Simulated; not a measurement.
# Decay of the filled states of Nb(310) into the vacuum and the tunnelling current at −0.7 V

The image contrast and height control of a tunnelling microscope both rest on how steeply the current falls as the tip withdraws. For the open, stepped (310) face of niobium, this fall is estimated here from the work function. The first attempt contains an error, which a later check exposes and which is then corrected.

## From the vacuum wave to the current

Let the potential outside the metal be flat, and let energies E be counted from the Fermi level, so that the vacuum level lies at φ. The Schrödinger equation there is

∇²ψ = κ²ψ, with ħ²κ²/2m₀ = φ − E.

A state with wavevector k along the surface has the form ψ = exp(ik·r) χ(z). Inserting it gives χ″ = (κ² + k²)χ, whose decaying solution is

χ ∝ exp(−√(κ² + k²) z).

In Bardeen's treatment of weak tunnelling, the current is a sum of |M|² over the states in the bias window, where

M ∝ ∮ (g∇ψ − ψ∇g)·dS

is taken over a surface enclosing the tip. For a spherical tip wave g = exp(−κr)/r, centred at r₀, ∇²g = κ²g − 4πδ(r − r₀). Green's theorem turns the surface integral into

∫ (g∇²ψ − ψ∇²g) dV = 4πψ(r₀).

With the tip's own factors taken as constant over the window, the current follows the density of the sample states at the tip's centre. This is the Tersoff–Hamann result.

## Which energies are seen

At k = 0 the density of a state carries the factor exp(−2κz). Differentiating ħ²κ²/2m₀ = φ − E gives

dκ/dE = −1/[2κ(ħ²/2m₀)].

To first order about the Fermi level, the weight of a state therefore grows as exp(E/E₀), with

E₀ = (ħ²/2m₀) κ_F/z.

The filled states in the window run from U = e·V, which is negative, up to zero. For a flat density of states,

⟨E⟩ = ∫ E exp(E/E₀) dE / ∫ exp(E/E₀) dE, both from U to 0.

The numerator is −E₀² − E₀U exp(U/E₀) + E₀² exp(U/E₀), and the denominator is E₀[1 − exp(U/E₀)]. Their ratio is

⟨E⟩ = U − E₀ + U/[exp(U/E₀) − 1].

## Summing over parallel momenta

Let all k carry equal weight at z = 0. With q = √(κ² + k²) and k dk = q dq,

∫ d²k/(2π)² exp(−2qz) = (1/2π) ∫ q exp(−2qz) dq, with q from κ to ∞,

= κ/(4πz) · exp(−2κz) · [1 + 1/(2κz)].

The last bracket is dropped; keeping it would raise the decay constant by only about 0.01 1/Å. The logarithm of the rest falls with z at the rate 2κ + 1/z, and half of this is the apparent decay constant:

κ_app = κ + 1/(2z).

## The numbers

| quantity | symbol | value | unit | origin |
| --- | --- | --- | --- | --- |
| work function of the upper face | φ | 3.989 | eV | computed [1] |
| sample bias: states between the Fermi level and eV count | V | −0.7 | V | chosen condition |
| middle of the range of heights, 3 to 5 Å over the top atoms, in which the decay is read | z | 4 | Å | chosen condition |
| computed decay constant: half the slope of ln(density) between 3 and 5 Å | κ_ref | 1.045 | 1/Å | computed [1] |

[1] Computed: unnamed code, plane-wave DFT, LDA, built-in PAW; Tersoff-Hamann images.

Constants: ħ^2/2m_0 = 3.81 eV Å².

At the Fermi level,

κ_F = √(φ/(ħ²/2m₀)) = √(3.989 eV / 3.81 eV Å²) = 1.023 1/Å.

The energy scale of the weighting is

E₀ = 3.81 eV Å² × 1.023 1/Å / 4 Å = 0.9744 eV.

With U = −0.7 eV, U/E₀ = −0.7184 and exp(U/E₀) = 0.4875, so

⟨E⟩ = −0.7 − 0.9744 + (−0.7)/(0.4875 − 1) = −0.308 eV.

The decay constant at this energy and zero parallel momentum is

κ = √((3.989 + 0.308)/3.81) = 1.062 1/Å.

The sum over parallel momenta raises it to

κ_app = 1.062 + 1/(2 × 4) = 1.187 1/Å.

For a withdrawal of one ångström, the current then falls by the factor

f = exp(κ_app · 1 Å) = exp(1.187) = 3.28.

## A check against experience

Vacuum tunnelling is known by a change of about one decade per ångström. A factor of 3.28 is only half a decade, and a work function near 4 eV is too ordinary to explain so weak a dependence.

The halving points to the fault. The constant κ_app describes the decay of the wave function, whereas the current follows the density, which is its square. The exponent needs a factor of two:

f = exp(2κ_app · 1 Å) = exp(2 × 1.187) = 10.7.

The distance for one decade is

d₁₀ = ln 10/(2κ_app) = 2.303/(2 × 1.187 1/Å) = 0.970 Å,

as expected of a vacuum gap.

## The fuller calculation

A plane-wave density-functional calculation in the local density approximation (LDA) gives the density of the same window of states, averaged over planes parallel to the surface.

Computed planar mean of the density of the window (computed: unnamed code, plane-wave DFT, LDA, built-in PAW; Tersoff-Hamann images):

| height over the top atom (Å) | density (e/Å³) |
| --- | --- |
| 3.000 | 5.128×10⁻⁴ |
| 3.500 | 1.873×10⁻⁴ |
| 4.000 | 6.640×10⁻⁵ |
| 4.500 | 2.305×10⁻⁵ |
| 5.000 | 7.886×10⁻⁶ |

Half the slope of its logarithm between 3 and 5 Å is 1.045 1/Å; the two end points alone return this to within one unit in the last digit. Read as a flat barrier for states at k = 0, the slope means an apparent height of

φ_app = 3.81 eV Å² × (1.045 1/Å)² = 4.16 eV.

| quantity | this estimate | held against | unit | estimate less reference |
| --- | --- | --- | --- | --- |
| decay constant, zero parallel momentum | 1.062 | 1.045 (a) | 1/Å | +0.017 (+1.6 %) |
| decay constant with the sum over parallel momenta | 1.187 | 1.045 (a) | 1/Å | +0.142 (+13.6 %) |
| fall of the current for one ångström | 10.7 | 8.08 (a) | – | +2.62 (+32 %) |

(a) Full calculation, as in [1].

The work function comes from the same calculation, so the comparison tests the decay model and not the value of φ. The full estimate is too steep by 0.142 1/Å, which the exponential turns into a 32 % excess in f. The zero-momentum value misses by only 0.017 1/Å, but this closeness is probably a cancellation.

The density table offers a clue. The density falls by a factor of about 2.7 over the first half ångström and about 2.9 over the last, so the local decay constant rises with height by about 0.07 1/Å. The term 1/(2z) and the energy weighting would both make it fall. A potential that is still climbing towards the vacuum level would give the computed rise: a few ångströms out, the exchange-correlation tail holds it below that level.

The size also fits. By the derivative above, a potential lower by 1 eV reduces κ by about 0.12 1/Å, and at densities like those in the table the LDA tail is roughly that deep. This is argued, not shown. States near the centre of the surface zone may also carry more than their equal share of the density, which would weaken the momentum term. They can't be the whole explanation if the tail is this deep, because alone they would then decay more slowly than computed.

## The answer and its limits

Withdrawing the tip by one ångström lowers the current about elevenfold in the hand model and about eightfold in the fuller calculation. The latter is the better figure for this range of heights, since it includes the shape of the potential. With a real tip, the barrier involves the mean of the two work functions and is lowered by the image force, which a semilocal potential lacks.

Among the inputs, the height z limits the estimate most, narrowly ahead of φ. Its origin should be the plane where all parallel momenta weigh alike, and that is uncertain by about an ångström. Since z enters f mainly through exp(1 Å/z), such a shift changes f by 5 to 9 %. An error of 0.2 eV in φ, usual for this level of theory, changes f by about 5 %. Both are well below the 32 % excess, so better inputs would not rescue the flat potential this close to the surface.

Measured cost of this study's runs, whether or not they are used above (Nb, 9 atoms, cutoff 420 eV), all on 4 threads of Intel Xeon Platinum 8259CL at 2.50GHz (Skylake/Cascade Lake), shared host:

| run | level | k-mesh | wall time |
| --- | --- | --- | --- |
| relaxation of atoms | PBEsol | 9×6×1 | 2.2 min |
| SCF | LDA | 20×12×1 | 3 min |
